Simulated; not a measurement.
Entries from a set of simulations; values are calculated unless marked as measured.

### Simulated STM of Rh(110) with every third atom of each close-packed row removed

The cell holds 14 atoms: 14 Rh. Its edges and angles: a = 3.800 Å, b = 8.061 Å, c = 22.374 Å, α = 90.0°, β = 90.0°, γ = 90.0°. Vacuum lies along c.

```yaml
method: plane-wave DFT, PBE-D3(BJ), built-in PAW; Tersoff-Hamann images (and 3 further levels or steps)
program: unnamed code
settings_of_one_run: cutoff 420 eV, 16×8×1 k-mesh, Fermi-Dirac occupations, smearing width 0.05 eV, surface Rh(110) with every third atom of each close-packed row removed, biases (-0.1, -0.5, -1, 0.1, 0.5, 1) V, heights (3, 5) Å, PAW set soft 2
cost: 6 runs, 9.5 min in all on 4 threads of Intel Xeon Platinum 8488C (Sapphire Rapids), shared host (the runs of this entry)
notes: The program’s warnings: xc potential rough in thin density. Windows of 0.1 eV or less hold few states of the mesh, so their images are sensitive to sampling. The in-plane cell was held at the value typed in, not relaxed. Spin-orbit coupling is left out, which matters for the bands of elements this heavy.
work_function: 4.52 eV
filled_states_sample_bias_minus_0p1_v_setpoint_the_mean_density_at_3_a: corrugation 1.0 Å, highest 1.3 Å off the nearest upper atom (Rh)
filled_states_sample_bias_minus_0p1_v_setpoint_the_mean_density_at_5_a: corrugation 0.82 Å, highest 1.3 Å off the nearest upper atom (Rh)
filled_states_sample_bias_minus_0p5_v_setpoint_the_mean_density_at_3_a: corrugation 0.72 Å, highest over Rh
filled_states_sample_bias_minus_0p5_v_setpoint_the_mean_density_at_5_a: corrugation 0.41 Å, highest 1.3 Å off the nearest upper atom (Rh)
filled_states_sample_bias_minus_1_v_setpoint_the_mean_density_at_3_a: corrugation 0.78 Å, highest over Rh
filled_states_sample_bias_minus_1_v_setpoint_the_mean_density_at_5_a: corrugation 0.47 Å, highest 1.3 Å off the nearest upper atom (Rh)
empty_states_sample_bias_plus_0p1_v_setpoint_the_mean_density_at_3_a: corrugation 1.1 Å, highest 0.8 Å off the nearest upper atom (Rh)
empty_states_sample_bias_plus_0p1_v_setpoint_the_mean_density_at_5_a: corrugation 0.80 Å, highest over Rh
empty_states_sample_bias_plus_0p5_v_setpoint_the_mean_density_at_3_a: corrugation 1.4 Å, highest over Rh
empty_states_sample_bias_plus_0p5_v_setpoint_the_mean_density_at_5_a: corrugation 0.82 Å, highest 1.3 Å off the nearest upper atom (Rh)
empty_states_sample_bias_plus_1_v_setpoint_the_mean_density_at_3_a: corrugation 1.3 Å, highest over Rh
empty_states_sample_bias_plus_1_v_setpoint_the_mean_density_at_5_a: corrugation 0.64 Å, highest 1.3 Å off the nearest upper atom (Rh)
```

The bright spots lie over a site between the upper atoms or, by bias and height, over Rh in the filled states and over a point to the side of Rh or, by bias and height, over Rh or, by bias and height, over a site between the upper atoms in the empty states, with corrugations from 0.41 to 1.4 Å. Between 3 and 5 Å the density falls as exp(−2κz) with κ from 1.02 to 1.21 Å⁻¹, so the current drops by a factor of 7.8 to 11 per ångström.

[Logs are printed without paths, hosts, clocks, repeated set-up lines and the standing remarks that a program may print on its own settings, such as how far it seeks lower states.]

[Hosts, paths, dates, database ids (printed as entryN), source tags and the programs' standing remarks are cut or masked in the printed files.]
